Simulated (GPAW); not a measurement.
# STM contrast on Hf2NOS MXene monolayer, part 2 of 2

What would a tunnelling microscope show on Hf2NOS MXene monolayer?

GPAW 26.7.0; GPAW, PAW setups; layer in a repeated cell with vacuum, relaxation of atoms and in-plane cell (the session's first sound run).

So far. Step 2 (Relaxing the atoms): The relaxation lowered the energy of the cell by 0.930 eV (energies extrapolated to zero smearing; the optimiser's log prints free energies). The largest force left on a free atom is 0.016 eV/Å.

## Step 3: The slab's potential

With the geometry fixed, the planar mean of the potential gives the vacuum level on each side.

This step: GPAW, PAW setups; slab in vacuum (GPAW 26.7.0).

The cell differs from the one that the last finished run ended in (c 23.637 → 23.203 Å).

The input, run.py:

```python
import json
import numpy as np
from ase import Atoms
from ase.dft.stm import STM
from gpaw import GPAW, PW

slab = Atoms(
    ['S', 'Hf', 'N', 'Hf', 'O'],
    positions=[
        [-0.00000, 1.89712, 9.00000],
        [1.64296, 0.94856, 10.60099],
        [0.00000, 0.00000, 11.96217],
        [-0.00000, 1.89712, 13.24666],
        [1.64296, 0.94856, 14.20283]],
    cell=[[3.28591, -0.0, 0.0], [-1.64296, 2.84569, 0.0], [0.0, 0.0, 23.2028]],
    pbc=[True, True, False])

slab.calc = GPAW(mode=PW(500), xc='PBE', kpts={'size': (12, 12, 1), 'gamma': True},
                 occupations={'name': 'fermi-dirac', 'width': 0.05}, nbands='160%',
                 convergence={'density': 1e-05}, maxiter=200,
                 poissonsolver={'dipolelayer': 'xy'},
                 symmetry={'tolerance': 1e-3}, txt='slab.txt')
result = {}
energy = slab.get_potential_energy()
fermi = slab.calc.get_fermi_level()
v = slab.calc.get_electrostatic_potential().mean((0, 1)) - fermi
n = slab.calc.get_pseudo_density().mean((0, 1))
L = slab.cell[2, 2]
z = np.arange(len(v)) * L / len(v)
low, high = slab.positions[:, 2].min(), slab.positions[:, 2].max()
below, above = np.interp([low - 6.8, high + 6.8], z, v)
slopes = [np.interp(x, z, np.gradient(v, z)) for x in (low - 6.8, high + 6.8)]
eps = np.array([[slab.calc.get_eigenvalues(k, s) for k in range(len(slab.calc.get_ibz_k_points()))]
                for s in range(slab.calc.get_number_of_spins())]) - fermi
top, bottom = eps[eps < 0].max(), eps[eps > 0].min()
dipole = slab.get_dipole_moment()[2]
print(f'energy {energy:.4f} eV, Fermi level {fermi:.4f} eV, dipole {dipole:.5f} e A')
print(f'potential 6.8 A off the faces, from the Fermi level: lower {below:.4f} eV, upper {above:.4f} eV')
print(f'slope of the potential there: lower {slopes[0]:.5f}, upper {slopes[1]:.5f} eV/A')
print(f'nearest levels on the mesh: {top:.4f} and {bottom:.4f} eV')
print('magnetic moment', round(slab.get_magnetic_moment(), 3))
result.update(energy=energy, fermi=fermi, dipole=dipole, below=below, above=above, slopes=slopes, edges=[top, bottom],
              z=z.tolist(), v=v.tolist(), n=n.tolist(), positions=slab.positions.tolist(),
              forces=slab.get_forces(apply_constraint=False).tolist(), moments=slab.get_magnetic_moments().tolist())

# Images need the states of the whole zone, up to time reversal
slab.calc = slab.calc.fixed_density(symmetry={'point_group': False}, txt='states.txt', nbands='220%',
                                    convergence={'bands': 'CBM+0.8'})
stm = STM(slab)
result['stm'] = []
for bias in [-0.5, 0.5]:
    height = high + 3.5
    current = stm.get_averaged_current(bias, height)
    x, y, h = stm.scan(bias, current)
    i, f = divmod(height / L * stm.ldos.shape[2], 1)
    I = abs((1 - f) * stm.ldos[:, :, int(i)] + f * stm.ldos[:, :, int(i) + 1])
    print(f'bias {bias} V: mean current at 3.5 A {current:.4e}, corrugation {np.ptp(h):.4f} A')
    result['stm'].append(dict(bias=bias, current=current, h=(h - high).tolist(), I=I.tolist()))
json.dump(result, open('result.json', 'w'))
```

The run is started by

```sh
$ OMP_NUM_THREADS=1 OPENBLAS_NUM_THREADS=1 python run.py
```

Wall time 3.7 min (1 thread of INTEL XEON PLATINUM 8581C at 2.10GHz (Emerald Rapids), shared host); peak memory 0.76 GiB.

This step gave:

```
dipole along the normal                    : 0.05092 e·Å
levels nearest the Fermi level on the mesh : -0.02190, 0.02235 eV from the Fermi level
upper work function                        : 4.423 eV
lower work function                        : 5.414 eV
corrugation -0.5                           : 0.1417 Å
corrugation 0.5                            : 0.1646 Å
```

The electrostatic potential energy of an electron (without an applied field's), less the Fermi level, planar mean oscillates, so the rows of the table below give means over windows of 0.5 Å about each position, cut where the curve ends. Its maxima inside the range that stand out by 2 % of the span (Å: eV): 9.67: -5.85, 11.50: -6.50, 12.37: -7.88. Its minima: 8.99: -17.3, 10.63: -22.1, 11.99: -12.5, 13.24: -22.9.

Table of electrostatic potential energy of an electron (without an applied field's), less the Fermi level, planar mean by z; means over each step:

```
z (Å)  electrostatic potential energy of an electron (without an applied field's), less the Fermi level, planar mean (eV)
  0.0                                                                                                                5.10
  0.5                                                                                                                5.38
  1.0                                                                                                                5.41
  1.5                                                                                                                5.41
  2.0                                                                                                                5.41
  2.5                                                                                                                5.41
  3.0                                                                                                                5.41
  3.5                                                                                                                5.41
  4.0                                                                                                                5.41
  4.5                                                                                                                5.41
  5.0                                                                                                                5.41
  5.5                                                                                                                5.41
  6.0                                                                                                                5.41
  6.5                                                                                                                5.40
  7.0                                                                                                                5.33
  7.5                                                                                                                4.98
  8.0                                                                                                                3.23
  8.5                                                                                                               -4.26
  9.0                                                                                                               -15.2
  9.5                                                                                                               -8.08
 10.0                                                                                                               -10.1
 10.5                                                                                                               -20.4
 11.0                                                                                                               -15.0
 11.5                                                                                                               -7.53
 12.0                                                                                                               -11.0
 12.5                                                                                                               -9.39
 13.0                                                                                                               -19.1
 13.5                                                                                                               -19.5
 14.0                                                                                                               -13.3
 14.5                                                                                                               -5.01
 15.0                                                                                                                2.65
 15.5                                                                                                                4.11
 16.0                                                                                                                4.36
 16.5                                                                                                                4.41
 17.0                                                                                                                4.42
 17.5                                                                                                                4.42
 18.0                                                                                                                4.42
 18.5                                                                                                                4.42
 19.0                                                                                                                4.42
 19.5                                                                                                                4.42
 20.0                                                                                                                4.42
 20.5                                                                                                                4.42
 21.0                                                                                                                4.42
 21.5                                                                                                                4.42
 22.0                                                                                                                4.42
 22.5                                                                                                                4.42
 23.0                                                                                                                4.57
```

The pseudo valence density, planar mean oscillates, so the rows of the table below give means over windows of 1 Å about each position, cut where the curve ends. Its maxima inside the range that stand out by 2 % of the span (Å: e/Å³): 9.3: 0.475, 10.6: 1.11, 12.0: 0.646, 13.3: 1.13, 14.1: 0.883. Its minima: 9.7: 0.443, 11.4: 0.472, 12.6: 0.516, 13.7: 0.820.

Pseudo valence density, planar mean against z; means over each step:

z (Å), pseudo valence density, planar mean (e/Å³) and a bar:
```
        5       0.00 
        6       0.00 
        7       0.01 
        8       0.14 #####
        9       0.41 ###############
       10       0.62 ######################
       11       0.75 ##########################
       12       0.59 #####################
       13       0.86 ##############################
       14       0.83 #############################
       15       0.18 ######
       16       0.01 
       17       0.00 
       18       0.00
```

Tip height over the top atom over a1 and a2. Sample bias -0.5 V, constant current at the mean current 3.5 Å over the top atom.

Ten even steps from '_' (3.43 Å) to '@' (3.57 Å):
```
__::====----::++####++::----====::__
::==----------++++++----------==::..
====----====--------====----====----
++----==++==::..::==++==----++**++**
++----====..____..====----++**####**
==::----::______::----::==**##%%##**
++++++--..____..--++++++****####****
####++--::..::--++######**++**++**##
####++--====--++####%%##++####++##%%
##++--==++==--++##%%##**##%%##**##%%
++::--====--::++####**##@@@@##**####
==----------==****++##@@@@@@##++****
++--------++****++##%%@@@@%%##++****
++==--==++**####**##########**####**
========**##%%##++++****++++##%%##**
::::::--++####****######****####++--
____..--********##%%%%##********--..
____::==++++==++######++==++++==::__
```
Columns: a1 from 0 to 0.944; rows upwards: a2 from 0 to 0.944.

Local density of states summed over the bias window over a1 and a2. Sample bias -0.5 V, constant height 3.5 Å over the top atom.

Values in units of 1e-7 arbitrary, 12 rows by 16 columns, each cell a mean:
```
4.2 4.4 4.5 4.5 4.4 4.5 4.7 4.9 4.9 4.6 4.5 4.4 4.5 4.6 4.4 4.1
4.6 4.5 4.3 4.4 4.5 4.5 4.5 4.6 4.6 4.6 4.5 4.3 4.4 4.6 4.5 4.4
4.7 4.4 4.5 4.6 4.5 4.2 4.1 4.2 4.5 4.7 4.5 4.5 4.7 4.9 4.9 4.9
4.7 4.5 4.5 4.4 4.2 4.1 4.1 4.2 4.5 4.6 4.5 4.7 5.0 5.1 5.1 5.0
4.8 4.8 4.7 4.3 4.1 4.1 4.2 4.6 4.8 4.8 4.8 4.9 4.9 4.9 4.9 4.9
5.1 4.9 4.7 4.5 4.4 4.4 4.6 4.9 5.1 5.1 4.9 4.9 5.0 4.9 4.9 5.1
4.9 4.6 4.6 4.7 4.6 4.5 4.7 5.0 5.1 5.0 5.0 5.2 5.1 4.9 5.0 5.1
4.7 4.4 4.4 4.4 4.4 4.6 4.8 4.9 4.9 5.0 5.3 5.4 5.2 4.9 4.9 4.9
4.7 4.5 4.4 4.5 4.7 4.9 4.9 4.9 5.0 5.2 5.2 5.2 5.1 4.9 4.9 5.0
4.7 4.6 4.6 4.7 5.0 5.1 5.0 4.9 4.9 4.9 4.9 4.9 4.9 5.1 5.1 4.9
4.3 4.3 4.4 4.6 5.0 5.0 4.9 4.9 5.1 5.1 4.9 4.9 5.0 5.0 4.8 4.4
4.0 4.1 4.4 4.7 4.8 4.8 4.8 5.0 5.1 5.0 4.8 4.8 4.8 4.8 4.5 4.1
```
Columns: a1 from 0 to 0.944; rows upwards: a2 from 0 to 0.944.

Tip height over the top atom over a1 and a2. Sample bias 0.5 V, constant current at the mean current 3.5 Å over the top atom.

Ten even steps from '_' (3.39 Å) to '@' (3.55 Å):
```
..--++++++**##%%@@@@%%##**++++++--..
==++++==++##%%%%%%%%%%##++==++++==::
++++==++##@@%%####%%@@##++==++++====
**++++##@@%%##**##%%@@##++++**++==++
##**##@@%%##%%%%##%%@@##**##********
####%%%%##%%@@%%##%%%%########%%####
**%%%%##**%%%%**##%%%%******%%%%****
%%@@%%##########%%@@%%**++**##**++**
@@@@%%%%%%%%%%%%@@@@%%**++####++**%%
%%%%%%@@@@@@%%%%%%%%%%**##%%##**%%%%
**############********##%%%%##******
##**++++++**##**++++##%%%%%%##++++**
##++====++####****##%%%%%%%%##****##
**++++++****##%%##############%%##**
++++++++++**%%%%**++****++**%%%%**++
==--======**##**++**%%**++**##**====
....::==++**##****%%%%****##**++==::
__..==++**####**%%@@%%**####**++==..
```
Columns: a1 from 0 to 0.944; rows upwards: a2 from 0 to 0.944.

Local density of states summed over the bias window over a1 and a2. Sample bias 0.5 V, constant height 3.5 Å over the top atom.

Values in units of 1e-7 arbitrary, 12 rows by 16 columns, each cell a mean:
```
5.4 5.8 6.0 6.0 6.2 6.5 6.6 6.9 6.8 6.6 6.4 6.1 6.0 6.0 5.7 5.3
5.9 6.0 5.8 6.1 6.7 6.8 6.6 6.6 6.8 6.8 6.4 5.8 5.9 6.0 5.8 5.7
6.2 6.1 6.4 6.9 7.0 6.6 6.5 6.5 7.0 7.0 6.4 6.1 6.2 6.2 6.1 6.2
6.4 6.4 6.7 6.7 6.6 6.8 6.7 6.5 6.8 6.7 6.4 6.4 6.5 6.5 6.5 6.5
6.5 6.7 6.7 6.4 6.5 6.6 6.4 6.6 6.8 6.5 6.3 6.3 6.5 6.5 6.3 6.3
6.9 6.9 6.7 6.7 6.8 6.7 6.7 6.9 7.0 6.7 6.3 6.2 6.4 6.3 6.3 6.7
6.6 6.5 6.7 7.0 6.9 6.7 6.5 6.6 6.7 6.5 6.4 6.5 6.5 6.4 6.5 6.7
6.4 6.3 6.2 6.1 6.3 6.4 6.3 6.2 6.2 6.4 6.5 6.6 6.5 6.3 6.2 6.3
6.3 6.0 5.8 5.9 6.3 6.5 6.5 6.4 6.5 6.5 6.5 6.5 6.5 6.4 6.4 6.4
6.1 6.0 6.0 6.1 6.2 6.5 6.6 6.4 6.3 6.4 6.3 6.3 6.5 6.6 6.4 6.2
5.5 5.5 5.7 5.9 6.2 6.5 6.4 6.2 6.6 6.7 6.3 6.3 6.5 6.3 6.0 5.7
5.0 5.3 5.7 6.0 6.3 6.4 6.3 6.6 7.0 6.7 6.3 6.4 6.3 6.1 5.8 5.3
```
Columns: a1 from 0 to 0.944; rows upwards: a2 from 0 to 0.944.

Force by atom:

```
atom  x (eV/Å)  y (eV/Å)  z (eV/Å)    size
  S1    0.0000    0.0000   -0.0042  0.0042
 Hf2    0.0000    0.0000   -0.0246  0.0246
  N3    0.0000    0.0000    0.0112  0.0112
 Hf4    0.0000    0.0000   -0.0262  0.0262
  O5    0.0000    0.0000    0.0865  0.0865
```

The potential is flat to 2.2e-4 eV/Å where it is read, so the vacuum is wide enough.

## Step 4: A changed run

One more run, with changed settings.

run.py, as its differences from that of step 3:

```diff
@@ -3,4 +3,4 @@
 from ase import Atoms
-from ase.dft.stm import STM
 from gpaw import GPAW, PW
+from gpaw.external import ConstantElectricField
 
@@ -15,3 +15,3 @@
     cell=[[3.28591, -0.0, 0.0], [-1.64296, 2.84569, 0.0], [0.0, 0.0, 23.2028]],
-    pbc=[True, True, False])
+    pbc=[True, True, True])
 
@@ -19,4 +19,4 @@
                  occupations={'name': 'fermi-dirac', 'width': 0.05}, nbands='160%',
-                 convergence={'density': 1e-05}, maxiter=200,
-                 poissonsolver={'dipolelayer': 'xy'},
+                 convergence={'density': 1e-05}, maxiter=75,
+                 external=ConstantElectricField(0.1, [0, 0, 1]),
                  symmetry={'tolerance': 1e-3}, txt='slab.txt')
@@ -44,16 +44,2 @@
               forces=slab.get_forces(apply_constraint=False).tolist(), moments=slab.get_magnetic_moments().tolist())
-
-# Images need the states of the whole zone, up to time reversal
-slab.calc = slab.calc.fixed_density(symmetry={'point_group': False}, txt='states.txt', nbands='220%',
-                                    convergence={'bands': 'CBM+0.8'})
-stm = STM(slab)
-result['stm'] = []
-for bias in [-0.5, 0.5]:
-    height = high + 3.5
-    current = stm.get_averaged_current(bias, height)
-    x, y, h = stm.scan(bias, current)
-    i, f = divmod(height / L * stm.ldos.shape[2], 1)
-    I = abs((1 - f) * stm.ldos[:, :, int(i)] + f * stm.ldos[:, :, int(i) + 1])
-    print(f'bias {bias} V: mean current at 3.5 A {current:.4e}, corrugation {np.ptp(h):.4f} A')
-    result['stm'].append(dict(bias=bias, current=current, h=(h - high).tolist(), I=I.tolist()))
 json.dump(result, open('result.json', 'w'))
```

It took 2.9 min on 1 thread; peak memory 0.62 GiB.

The run finished. A setting was moved off its sound value on purpose, so it serves as a test and not as the result.

The fault put into the input: a field without a dipole layer in a repeating cell (field = 0.1, dipole = false and pbc_z = true).

The two runs compared:

```
                     quantity  this run  sound run  difference
dipole along the normal (e·Å)   0.11889   0.050922      0.0680
```

One result that differs is the dipole along the normal, 0.119 e·Å against 0.0509 e·Å.

## Step 5: Results

```
work function, upper and lower face : 4.423 and 5.414 eV
dipole along the normal             : 0.0509 e Å
corrugation at -0.5 V               : 0.142 Å as printed, 0.090 Å or less without short-wave noise
corrugation at 0.5 V                : 0.165 Å as printed, 0.089 Å or less without short-wave noise
```

**Reading.** At -0.5 V and 0.5 V GPAW's map carries short-wave noise, which can't be real at this height: without waves under 1.5 Å it spans 0.090 Å against 0.14 Å printed and 0.089 Å against 0.16 Å printed. The reading below uses the filtered value, which may still be too high. The tip height varies by 0.089 to 0.090 Å over the cell, much the same at every bias tried. Negative sample bias images filled states, positive bias empty ones. The two faces differ by 0.99 eV, the step that the slab's dipole makes (e p/(ε0 A) gives 0.99 eV), so the dipole layer is needed. The images are of Tersoff-Hamann type: an s-wave tip, no tip-sample forces, heights closer than in a microscope. The relaxation of atoms and cell ran in a fully periodic cell without the dipole layer, so the atoms of this polar layer felt a small spurious field. The cell holds an odd number of electrons, so without spin polarisation it must come out metallic and without a moment, whatever its true state. The layer's cell and atoms come from the relaxation; spin-orbit coupling and temperature are left out.

[Logs are printed without paths, hosts, clocks, repeated set-up lines and the standing remarks that a program may print on its own settings, such as how far it seeks lower states.]

[Hosts, paths, dates, database ids (printed as entryN), source tags and the programs' standing remarks are cut or masked in the printed files.]
